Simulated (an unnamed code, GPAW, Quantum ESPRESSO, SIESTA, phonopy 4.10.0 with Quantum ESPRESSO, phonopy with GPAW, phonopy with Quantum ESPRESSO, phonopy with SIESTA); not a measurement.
## ScBe3 (Pm-3m): modes at Γ in several programs

Wanted: relaxed cell and Γ modes of ScBe3 (Pm-3m), from more than one program.

Method: DFT LDA, scalar-relativistic, plane waves, JTH PAW pseudopotentials (first level), in Quantum ESPRESSO 7.5.

The structure was built from a prototype and need not be the compound's stable phase.

### Step 1. The starting structure

It takes space group Pm-3m (No. 221, cubic). The conventional cell has a = 3.610 Å, b = 3.610 Å, c = 3.610 Å, α = 90.00°, β = 90.00°, γ = 90.00°. Nearest to Sc lie 12 Be at 2.55 Å. Nearest to Be lie 4 Sc at 2.55 Å and 8 Be at 2.55 Å. Farther neighbours are not listed.

As a file:

```cif
data_structure
_symmetry_space_group_name_H-M 'Pm-3m'
_symmetry_Int_Tables_number 221
_cell_length_a 3.6098
_cell_length_b 3.6098
_cell_length_c 3.6098
_cell_angle_alpha 90.000
_cell_angle_beta 90.000
_cell_angle_gamma 90.000
_cell_volume 47.04
loop_
_atom_site_label
_atom_site_type_symbol
_atom_site_symmetry_multiplicity
_atom_site_Wyckoff_symbol
_atom_site_fract_x
_atom_site_fract_y
_atom_site_fract_z
_atom_site_occupancy
Sc1 Sc 1 a 0.00000 0.00000 0.00000 1
Be1 Be 3 c 0.00000 0.50000 0.50000 1
```

### Step 2. A probe with smearing

A cheap run with smearing and empty bands tells whether the crystal has a gap, which sets the smearing width and the k meshes later on.

This step: DFT LDA, scalar-relativistic, plane waves, PAW; PAW set soft_1 (unnamed code).

File input.yaml:

```yaml
crystal:
  lattice:
    - [3.60984957, 0.0, 0.0]
    - [0.0, 3.60984957, 0.0]
    - [0.0, 0.0, 3.60984957]
  atoms:
    - { symbol: Sc, position: [0.0, 0.0, 0.0] }
    - { symbol: Be, position: [0.0, 0.5, 0.5] }
    - { symbol: Be, position: [0.5, 0.0, 0.5] }
    - { symbol: Be, position: [0.5, 0.5, 0.0] }
kpoints:
  mp_grid: { grid: [6, 6, 6] }
hamiltonian:
  xc: lda
  pseudopotentials: { kind: paw, paw: { folder: soft_1 }, xc_functional: pbe }
scf:
  occupations: { method: gaussian, width: 0.1 }
output:
  forces: true
  stress: true
  eigenvalues: true
```

Command:

```sh
dft run input.yaml --threads 4 --pin off --max-ram 9216MiB --backend cpu --events-out ev --progress --plain --runs-dir out
```

Numbers of over 12 decimals in the logs are rounded to 6 here.

The program printed:

```text
Engine: dft, aarch64-unknown-linux-gnu
Pseudopotentials: kind: paw
Pseudopotential: Sc, paw, valence charge 11, recommended cutoff 420 eV (normal), soft_1/Sc.paw
Pseudopotential: Be, paw, valence charge 2, recommended cutoff 420 eV (normal), soft_1/Be.paw
Functional definition: SPW92
  exchange = slater_x
  correlation = pw_c
Crystal: 4 atoms, lattice volume = 47.040 Å³
Basis set: ecut = 420 eV, 925 PW (Γ)
Bands: 13, of which v1, the nominal top of the filled ones, is band 9 counted from 1 (8 counted from 0)
Symmetry: 48 space group operations
Space group: Pm-3m (ITA 221), of the structure as read, at distance tolerance 3.6e-5 Å
k-points: 20 of 216
Non-local potential: Sc, projectors of the file, l = 0: 3, l = 1: 2, l = 2: 3, l = 3: 1
Non-local potential: Be, projectors of the file, l = 0: 2, l = 1: 2, l = 2: 1
PAW form: soft (Blöchl's): semilocal exchange-correlation on the pseudo side does not see the compensation charge
[...]
E_smearing   = -0.017739  (= −TS)
  E_closure    = -0.000000  (closes the sum)
  Σ components = -2352.558884   (vs F -2352.558884, Δ=0.00e0)
--- Forces (eV/Å), atoms counted from 1 ---
  atom   1  Sc    -0.00000000    -0.00000000     0.00000000
  atom   2  Be     0.00000000     0.00000000     0.00000000
  atom   3  Be    -0.00000000    -0.00000000     0.00000000
  atom   4  Be     0.00000000     0.00000000     0.00000000
  max |Σ_I F_I| component: 7.40e-32 eV/Å
--- Stress (GPa, compression-positive) ---
        3.079059      -0.000000       0.000000
       -0.000000       3.079059      -0.000000
        0.000000       0.000000       3.079059
  P = ⅓ Tr σ = 3.0791 GPa (30.791 kbar)
--- Band table (eV; the first three rows and the last of 20) ---
  k-point 0: bands = [... 5 lower, 7.5516, 7.5516, 8.1357, 8.1357, 8.1357, 11.1788, 11.1788, 11.1788]
  k-point 1: bands = [... 5 lower, 6.1221, 7.5522, 8.0013, 8.0013, 9.1784, 11.1858, 11.1858, 11.2263]
  k-point 2: bands = [... 5 lower, 4.2551, 7.5533, 7.7137, 7.7137, 10.5916, 11.3245, 11.4808, 11.4808]
  k-point 19: bands = [... 5 lower, 6.0780, 6.0780, 6.0780, 6.8560, 6.8560, 6.8560, 12.2850, 12.2850]
[key lines of the parts left out:]
SCF converged after 7 iterations
Free energy (F): -2352.558884 eV
Fermi energy:    7.790168 eV
```

Elapsed: 0.67 s, on 4 threads of Arm Neoverse N1, shared host; peak memory 0.28 GiB; 1.9 s of CPU time.

Numbers from this step:

```yaml
pressure: 3.079 GPa
volume_per_atom: 11.76 Å³
gap_on_the_k_mesh: 0 eV
```

No gap opens on this mesh, so smearing is kept; the start stands at 3.1 GPa.

### Step 3. The level's own cell, Quantum ESPRESSO LDA

A level has its own equilibrium cell, which is sought here; levels that aren't relaxed below take the first one's cell. Plane waves with JTH PAW potentials: the basis doesn't move with the atoms and converges with the cutoff.

This step: DFT LDA, scalar-relativistic, plane waves, JTH PAW pseudopotentials (Quantum ESPRESSO 7.5).

File relax.py:

```python
import os
import numpy as np
from ase.io import read, write
from ase.calculators.espresso import Espresso, EspressoProfile
from ase.constraints import FixSymmetry
from ase.optimize import BFGS
from ase.filters import FrechetCellFilter

def calculator(label):
    return Espresso(profile=EspressoProfile(command='mpirun -n 4 pw.x -nk 4', pseudo_dir=os.path.abspath('pseudo')), directory=label,
                    pseudopotentials={'Sc': 'Sc.upf', 'Be': 'Be.upf'}, kpts=(12, 12, 12),
                    input_data=dict(ecutwfc=68.0, ecutrho=340.0, occupations='smearing', smearing='fd', degauss=0.00735, conv_thr=1e-10,
                                    mixing_beta=0.7, electron_maxstep=200, tprnfor=True, tstress=True, disk_io='none'))

atoms = read('POSCAR')
atoms.set_constraint(FixSymmetry(atoms, symprec=1e-3))
atoms.calc = calculator('relax')
opt = BFGS(FrechetCellFilter(atoms), trajectory='relax.traj')
if not opt.run(fmax=0.002, steps=80):
    raise RuntimeError('relaxation not converged')
print('cell', atoms.cell.cellpar().round(4), 'volume per atom', round(atoms.get_volume() / len(atoms), 4))
```

File POSCAR:

```
Sc Be
 1.0000000000000000
     3.6098495700000002    0.0000000000000000    0.0000000000000000
     0.0000000000000000    3.6098495700000002    0.0000000000000000
     0.0000000000000000    0.0000000000000000    3.6098495700000002
 Sc  Be 
   1   3
Direct
  0.0000000000000000  0.0000000000000000  0.0000000000000000
  0.0000000000000000  0.4999999999999999  0.4999999999999999
  0.4999999999999999  0.0000000000000000  0.4999999999999999
  0.4999999999999999  0.4999999999999999  0.0000000000000000
```

Command:

```sh
python relax.py
```

The program printed:

```text
[clock times left out]
Step          Energy          fmax
BFGS:    0    -3278.822811        0.224826
BFGS:    1    -3278.824961        0.205919
BFGS:    2    -3278.836881        0.006789
BFGS:    3    -3278.836931        0.000356
cell [ 3.6456  3.6456  3.6456 90.     90.     90.    ] volume per atom 12.1125
```

Relaxation path:

```tsv
step	energy less that of the first step (eV)	volume (Å³)
1	0.0000	47.04
2	-0.0021	47.15
3	-0.0141	48.41
4	-0.0141	48.45
```

```tsv
conventional cell, symmetrised	before	after	change
a (Å)	3.610	3.646	+1.0 %
b (Å)	3.610	3.646	+1.0 %
c (Å)	3.610	3.646	+1.0 %
volume (Å³/atom)	11.76	12.11	+3.0 %
```

The relaxed structure:

```cif
data_structure
_symmetry_space_group_name_H-M 'P 1'
_symmetry_Int_Tables_number 1
_cell_length_a 3.6456
_cell_length_b 3.6456
_cell_length_c 3.6456
_cell_angle_alpha 90.000
_cell_angle_beta 90.000
_cell_angle_gamma 90.000
_cell_volume 48.45
loop_
_atom_site_label
_atom_site_type_symbol
_atom_site_fract_x
_atom_site_fract_y
_atom_site_fract_z
_atom_site_occupancy
Sc1 Sc 0.00000 0.00000 0.00000 1
Be2 Be 0.00000 0.50000 0.50000 1
Be3 Be 0.50000 0.00000 0.50000 1
Be4 Be 0.50000 0.50000 0.00000 1
```

Worked out from the results:

```
volume per atom : 12.11 Å³
```

The cutoff is raised for this step, since the stress converges more slowly than the forces and a low one would shrink the cell.

### Step 4. Displaced cells, Quantum ESPRESSO LDA (own cell)

At the zone centre all cells move alike, so single atoms of the unit cell are moved, by 0.02 Å along the few directions that symmetry leaves unlike.

File forces.py:

```python
import os
import numpy as np
from ase.io import read, write
from ase.calculators.espresso import Espresso, EspressoProfile
from glob import glob

def calculator(label):
    return Espresso(profile=EspressoProfile(command='mpirun -n 4 pw.x -nk 4', pseudo_dir=os.path.abspath('pseudo')), directory=label,
                    pseudopotentials={'Sc': 'Sc.upf', 'Be': 'Be.upf'}, kpts=(12, 12, 12),
                    input_data=dict(ecutwfc=50.0, ecutrho=250.0, occupations='smearing', smearing='fd', degauss=0.00735, conv_thr=1e-10,
                                    mixing_beta=0.7, electron_maxstep=200, tprnfor=True, tstress=False, disk_io='none'))

forces = []
for name in sorted(glob('POSCAR-*')):
    atoms = read(name, format='vasp')
    atoms.calc = calculator(name.replace('POSCAR', 'disp'))
    forces.append(atoms.get_forces())
    print(name, 'energy', round(atoms.get_potential_energy(), 6), 'eV  largest force', round(float(abs(forces[-1]).max()), 5), 'eV/A', flush=True)
np.save('forces.npy', np.array(forces))
```

File POSCAR:

```
Sc Be
 1.0000000000000000
     3.6455669000000017    0.0000000000000000    0.0000000000000000
     0.0000000000000000    3.6455669000000017    0.0000000000000000
     0.0000000000000000    0.0000000000000000    3.6455669000000017
 Sc  Be 
   1   3
Direct
  0.0000000000000000  0.0000000000000000  0.0000000000000000
  0.0000000000000000  0.5000000000000000  0.5000000000000000
  0.5000000000000000  0.0000000000000000  0.5000000000000000
  0.5000000000000000  0.5000000000000000  0.0000000000000000
```

File displace.py:

```python
import phonopy
from phonopy.interface.calculator import read_crystal_structure, write_supercells_with_displacements

cell, info = read_crystal_structure('POSCAR', interface_mode='vasp')
ph = phonopy.Phonopy(cell, supercell_matrix=[1, 1, 1], primitive_matrix='P')
ph.generate_displacements(distance=0.02)
write_supercells_with_displacements('vasp', ph.supercell, ph.supercells_with_displacements)
ph.save('phonopy_disp.yaml')
print(len(ph.supercells_with_displacements), 'displaced supercells of', len(ph.supercell), 'atoms')
```

Command:

```sh
python displace.py
python forces.py
```

The program printed:

```text
POSCAR-001 energy -3278.796196 eV  largest force 0.23323 eV/A
POSCAR-002 energy -3278.797986 eV  largest force 0.07459 eV/A
```

The largest force components lie between 0.075 and 0.23 eV/Å. The forces are taken at 50 Ry, well under the cutoff of the relaxation, so they carry a larger basis error.

### Step 5. From forces to phonons, Quantum ESPRESSO LDA (own cell)

Forces over shifts give the constants, symmetry fills in the rest, and the drift of the forces is removed so that the acoustic modes vanish at Γ.

File phonons.py:

```python
import numpy as np
import phonopy

ph = phonopy.load('phonopy_disp.yaml', produce_fc=False, is_nac=False)
f = np.load('forces.npy')
ph.forces = f - f.mean(axis=1, keepdims=True)
ph.produce_force_constants()
ph.symmetrize_force_constants()
ph.run_qpoints([[0, 0, 0]])
print('THz', np.round(ph.qpoints.frequencies[0], 3))
ph.set_irreps([0, 0, 0], degeneracy_tolerance=0.05)
ph.show_irreps()
```

Command:

```sh
python phonons.py
```

The program printed:

```text
THz [-1.242 -1.242 -1.242 -0.    -0.     0.    12.848 12.848 12.848 13.769
 13.769 13.769]

-------------------------------
  Irreducible representations
-------------------------------
q-point: [0. 0. 0.]
Point group: m-3m
Point group at q-point: m-3m

Original rotation matrices:

     1         2         3         4         5         6
 --------  --------  --------  --------  --------  --------
  1  0  0  -1  0  0   0 -1  0   0  1  0  -1  0  0   1  0  0
  0  1  0   0 -1  0   1  0  0  -1  0  0   0 -1  0   0  1  0
  0  0  1   0  0 -1   0  0  1   0  0 -1   0  0  1   0  0 -1

     7         8         9        10        11        12
 --------  --------  --------  --------  --------  --------
  0  1  0   0 -1  0   1  0  0  -1  0  0   0 -1  0   0  1  0
 -1  0  0   1  0  0   0 -1  0   0  1  0  -1  0  0   1  0  0
  0  0  1   0  0 -1   0  0 -1   0  0  1   0  0 -1   0  0  1

    13        14        15        16        17        18
 --------  --------  --------  --------  --------  --------
 -1  0  0   1  0  0   0  1  0   0 -1  0   0  0  1   0  0 -1
  0  1  0   0 -1  0   1  0  0  -1  0  0   1  0  0  -1  0  0
  0  0 -1   0  0  1   0  0 -1   0  0  1   0  1  0   0 -1  0

    19        20        21        22        23        24
 --------  --------  --------  --------  --------  --------
  0  0  1   0  0 -1   0  0  1   0  0 -1   0  0  1   0  0 -1
  0 -1  0   0  1  0  -1  0  0   1  0  0   0  1  0   0 -1  0
  1  0  0  -1  0  0   0 -1  0   0  1  0  -1  0  0   1  0  0

    25        26        27        28        29        30
 --------  --------  --------  --------  --------  --------
  0  0 -1   0  0  1   0  0 -1   0  0  1   0  0 -1   0  0  1
  1  0  0  -1  0  0   0 -1  0   0  1  0  -1  0  0   1  0  0
  0 -1  0   0  1  0  -1  0  0   1  0  0   0  1  0   0 -1  0

    31        32        33        34        35        36
 --------  --------  --------  --------  --------  --------
  0  0 -1   0  0  1   0  1  0   0 -1  0   1  0  0  -1  0  0
[...]
37        38        39        40        41        42
 --------  --------  --------  --------  --------  --------
[...]
43        44        45        46        47        48
 --------  --------  --------  --------  --------  --------
[...]
Transformation matrix:

 1.000  0.000  0.000
 0.000  1.000  0.000
 0.000  0.000  1.000

Rotation matrices after transformation matrix:

     E         i        C4        S4       C4^2       sgh
 --------  --------  --------  --------  --------  --------
[...]
C4        S4       C4^2       sgh       C2        sgd
 --------  --------  --------  --------  --------  --------
[...]
C4^2       sgh       C2        sgd       C3        S6
 --------  --------  --------  --------  --------  --------
[...]
C2        sgd       C3        S6        C4        S4
 --------  --------  --------  --------  --------  --------
[...]
C3        S6        C2        sgd       C3        S6
 --------  --------  --------  --------  --------  --------
[...]
C4        S4        C3        S6        C4        S4
 --------  --------  --------  --------  --------  --------
[...]
0  1  0   0 -1  0   0  0  1   0  0 -1   0  0  1   0  0 -1
  1  0  0  -1  0  0   1  0  0  -1  0  0   0 -1  0   0  1  0

    C3        S6        C2        sgd       C3        S6
 --------  --------  --------  --------  --------  --------
  0 -1  0   0  1  0  -1  0  0   1  0  0   0 -1  0   0  1  0
  0  0  1   0  0 -1   0  0  1   0  0 -1   0  0 -1   0  0  1
 -1  0  0   1  0  0   0  1  0   0 -1  0   1  0  0  -1  0  0

    C2        sgd       C3        S6        C4        S4
 --------  --------  --------  --------  --------  --------
 -1  0  0   1  0  0   0  1  0   0 -1  0   1  0  0  -1  0  0
  0  0 -1   0  0  1   0  0 -1   0  0  1   0  0 -1   0  0  1
  0 -1  0   0  1  0  -1  0  0   1  0  0   0  1  0   0 -1  0

Character table:

  1 (  -1.242): T1u
    ( 3,   0.0) ( 3, 180.0) ( 1,   0.0) ( 1, 180.0) ( 1, 180.0) ( 1,   0.0)
    ( 1,   0.0) ( 1, 180.0) ( 1, 180.0) ( 1,   0.0) ( 1, 180.0) ( 1,   0.0)
    ( 1, 180.0) ( 1,   0.0) ( 1, 180.0) ( 1,   0.0) ( 0,   0.0) ( 0,   0.0)
    ( 1, 180.0) ( 1,   0.0) ( 0,   0.0) ( 0,   0.0) ( 1,   0.0) ( 1, 180.0)
    ( 0,   0.0) ( 0,   0.0) ( 1, 180.0) ( 1,   0.0) ( 0,   0.0) ( 0,   0.0)
    ( 1,   0.0) ( 1, 180.0) ( 0,   0.0) ( 0,   0.0) ( 1,   0.0) ( 1, 180.0)
    ( 0,   0.0) ( 0,   0.0) ( 1, 180.0) ( 1,   0.0) ( 0,   0.0) ( 0,   0.0)
    ( 1, 180.0) ( 1,   0.0) ( 0,   0.0) ( 0,   0.0) ( 1,   0.0) ( 1, 180.0)

  4 (  -0.000): T1u
    ( 3,   0.0) ( 3, 180.0) ( 1,   0.0) ( 1, 180.0) ( 1, 180.0) ( 1,   0.0)
    ( 1,   0.0) ( 1, 180.0) ( 1, 180.0) ( 1,   0.0) ( 1, 180.0) ( 1,   0.0)
    ( 1, 180.0) ( 1,   0.0) ( 1, 180.0) ( 1,   0.0) ( 0,   0.0) ( 0,   0.0)
    ( 1, 180.0) ( 1,   0.0) ( 0,   0.0) ( 0,   0.0) ( 1,   0.0) ( 1, 180.0)
    ( 0,   0.0) ( 0,   0.0) ( 1, 180.0) ( 1,   0.0) ( 0,   0.0) ( 0,   0.0)
    ( 1,   0.0) ( 1, 180.0) ( 0,   0.0) ( 0,   0.0) ( 1,   0.0) ( 1, 180.0)
    ( 0,   0.0) ( 0,   0.0) ( 1, 180.0) ( 1,   0.0) ( 0,   0.0) ( 0,   0.0)
    ( 1, 180.0) ( 1,   0.0) ( 0,   0.0) ( 0,   0.0) ( 1,   0.0) ( 1, 180.0)

  7 (  12.848): T2u
[...]
10 (  13.769): T1u
    ( 3,   0.0) ( 3, 180.0) ( 1,   0.0) ( 1, 180.0) ( 1, 180.0) ( 1,   0.0)
    ( 1,   0.0) ( 1, 180.0) ( 1, 180.0) ( 1,   0.0) ( 1, 180.0) ( 1,   0.0)
    ( 1, 180.0) ( 1,   0.0) ( 1, 180.0) ( 1,   0.0) ( 0,   0.0) ( 0,   0.0)
    ( 1, 180.0) ( 1,   0.0) ( 0,   0.0) ( 0,   0.0) ( 1,   0.0) ( 1, 180.0)
    ( 0,   0.0) ( 0,   0.0) ( 1, 180.0) ( 1,   0.0) ( 0,   0.0) ( 0,   0.0)
    ( 1,   0.0) ( 1, 180.0) ( 0,   0.0) ( 0,   0.0) ( 1,   0.0) ( 1, 180.0)
    ( 0,   0.0) ( 0,   0.0) ( 1, 180.0) ( 1,   0.0) ( 0,   0.0) ( 0,   0.0)
    ( 1, 180.0) ( 1,   0.0) ( 0,   0.0) ( 0,   0.0) ( 1,   0.0) ( 1, 180.0)
```

Numbers from this step:

- highest optical zone-centre mode (no LO-TO term): 459.3 cm⁻¹
- lowest optical zone-centre mode: -41.44 cm⁻¹

No LO-TO term; unit eigenvectors of the mass-weighted matrix. The modes at Γ (shares of kinetic energy by element, %) (negative means imaginary):

```tsv
mode	frequency (cm⁻¹)	symmetry	Sc %	Be %
1	-41.4	T1u	4	96
2	-41.4	T1u	4	96
3	-41.4	T1u	4	96
4	0.0	T1u	62	38
5	0.0	T1u	62	38
6	0.0	T1u	62	38
7	428.6	T2u	0	100
8	428.6	T2u	0	100
9	428.6	T2u	0	100
10	459.3	T1u	33	67
11	459.3	T1u	33	67
12	459.3	T1u	33	67
```

Displacements in mode 1 (-41.4 cm⁻¹), the largest set to 1:
```
Sc1  0.00  0.02 -0.10
Be2  0.00  0.05 -0.25
Be3  0.00 -0.18 -0.25
Be4  0.00  0.05  1.00
```

Displacements in mode 8 (428.6 cm⁻¹), the largest set to 1:
```
Sc1  0.00  0.00  0.00
Be2  0.00  0.04 -1.00
Be3 -0.02  0.00  1.00
Be4  0.02 -0.04  0.00
```

The lowest optical mode at Γ is imaginary, 41i cm⁻¹.

### Step 6. Displaced cells, GPAW LDA

Plane waves don't move with the atoms and converge with the cutoff; the PAW setups add fixed atomic parts.

This step: DFT LDA, scalar-relativistic, plane waves, GPAW PAW setups (GPAW 26.7.0).

File forces.py:

```python
import os
import numpy as np
from ase.io import read, write
from gpaw import GPAW, PW, FermiDirac
from glob import glob
from ase.parallel import parprint, world

def calculator(label):
    return GPAW(mode=PW(650), xc='LDA', kpts={'size': (12, 12, 12), 'gamma': True}, occupations=FermiDirac(0.1),
                convergence={'forces': 1e-4, 'density': 1e-7}, maxiter=200, txt=label + '.txt')

forces = []
for name in sorted(glob('POSCAR-*')):
    atoms = read(name, format='vasp')
    atoms.calc = calculator(name.replace('POSCAR', 'disp'))
    forces.append(atoms.get_forces())
    parprint(name, 'energy', round(atoms.get_potential_energy(), 6), 'eV  largest force', round(float(abs(forces[-1]).max()), 5), 'eV/A', flush=True)
if world.rank == 0:
    np.save('forces.npy', np.array(forces))
```

POSCAR is that of step 4.

displace.py is that of step 4.

Command:

```sh
python displace.py
mpirun -n 4 gpaw python forces.py
```

The program printed:

```text
POSCAR-001 energy -16.699695 eV  largest force 0.23259 eV/A
POSCAR-002 energy -16.70146 eV  largest force 0.0743 eV/A
```

Numbers from this step:

| Quantity | Value |
| --- | --- |
| net force left over, by displaced cell | 0, 0 eV/Å |

The largest force components lie between 0.074 and 0.23 eV/Å.

(Continued in part 2 of 2.)

[Host names and launcher messages were left out of these logs when they were recorded.]

[Logs are printed without paths, hosts, clocks, repeated set-up lines and the standing remarks that a program may print on its own settings, such as how far it seeks lower states.]

[Hosts, paths, dates, database ids (printed as entryN), source tags and the programs' standing remarks are cut or masked in the printed files.]
